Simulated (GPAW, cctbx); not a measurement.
# Reading charge transfer from structure factors

Sr3BiN, Pm-3m (no. 221), a = 5.2591 Å, b = 5.2591 Å, c = 5.2591 Å, α = 90.00°, β = 90.00°, γ = 90.00°.

```
atom  mult.    x    y    z
 Bi1      1    0    0    0
 Sr1      3    0  1/2  1/2
  N1      1  1/2  1/2  1/2
```

The structure was built from the perovskite structure type, with a starting volume within about 10 % of a database entry's, and then relaxed; it need not be the stable form.

Absolute values of the static structure factors of the conventional cell from DFT (PBE, GPAW) against free spherical atoms, in electrons:

```csv
hkl,d (Å),free atoms,crystal
010,5.259,37.77,37.33
011,3.719,48.33,48.99
111,3.036,162.58,162.32
020,2.630,166.92,167.22
021,2.352,35.37,34.99
121,2.147,43.00,42.89
022,1.859,149.59,149.55
122,1.753,33.68,33.70
030,1.753,33.68,33.78
031,1.663,39.73,39.63
```

**Question.** Which way does charge move, and which reflections show it best?

Project each element's phase sum on the total phase. |F| rises if density moves to atoms that scatter in phase and falls if it moves to atoms that scatter against it; the rule is for low angles, since changes of shape take over beyond. Where all elements are in phase the terms compete, and the compactness of the donor's and the acceptor's density matters too.

| hkl | Bi in phase | Sr in phase | N in phase | change (e) | (%) |
| --- | --- | --- | --- | --- | --- |
| 010 | +1.0 | -1.0 | -1.0 | -0.44 | -1.2 |
| 011 | +1.0 | -1.0 | +1.0 | +0.66 | +1.4 |
| 111 | +1.0 | +3.0 | -1.0 | -0.26 | -0.2 |
| 020 | +1.0 | +3.0 | +1.0 | +0.30 | +0.2 |
| 021 | +1.0 | -1.0 | -1.0 | -0.37 | -1.1 |
| 121 | +1.0 | -1.0 | +1.0 | -0.11 | -0.3 |
| 022 | +1.0 | +3.0 | +1.0 | -0.04 | 0.0 |
| 122 | +1.0 | -1.0 | -1.0 | +0.02 | +0.1 |

Low-angle reflections that set elements apart and change by more than 0.05 e: 010, 011, 111, 021 and 121 (122 hardly moves and tells little). The signs fit a gain of density on Bi and N and a loss on Sr, apart from 121. The best witness is 011, +1.4 %, where N enters with +1.0. The real-space density agrees: Voronoi charges Bi -0.27, Sr +0.33, N -0.73 e. The shortest bond, Sr–N, has Δρ = +0.04 e/Å³ at its midpoint, which with the charge transfer marks a mainly ionic contact.

What the underlying runs cost (Sr3BiN), on shared hosts:

| program | run | level | atoms | k-mesh | cutoff | hardware | wall time |
| --- | --- | --- | --- | --- | --- | --- | --- |
| GPAW | relaxation | PBE | 5 | 4×4×4 | 900 eV | 4 MPI ranks of Intel Xeon at 2.60GHz (Ice Lake) | 57 s |
| GPAW | SCF and density | PBE | 5 | 5×5×5 | 550 eV | 4 MPI ranks of Intel Xeon at 2.60GHz (Ice Lake) | 12 s |
| cctbx | structure factors | – | – | – | – | 1 thread of Intel Xeon at 2.60GHz (Ice Lake) | 0.27 s |

Each time is that of one step. Some steps read the files of earlier runs, which need not all be listed here.

[Outputs are excerpts: Python notices, other lines and further rows are left out; steps that failed or that the build refused (PBEsol, TPSS) are not shown.]

[Logs are printed without paths, hosts, clocks, repeated set-up lines and the standing remarks that a program may print on its own settings, such as how far it seeks lower states.]
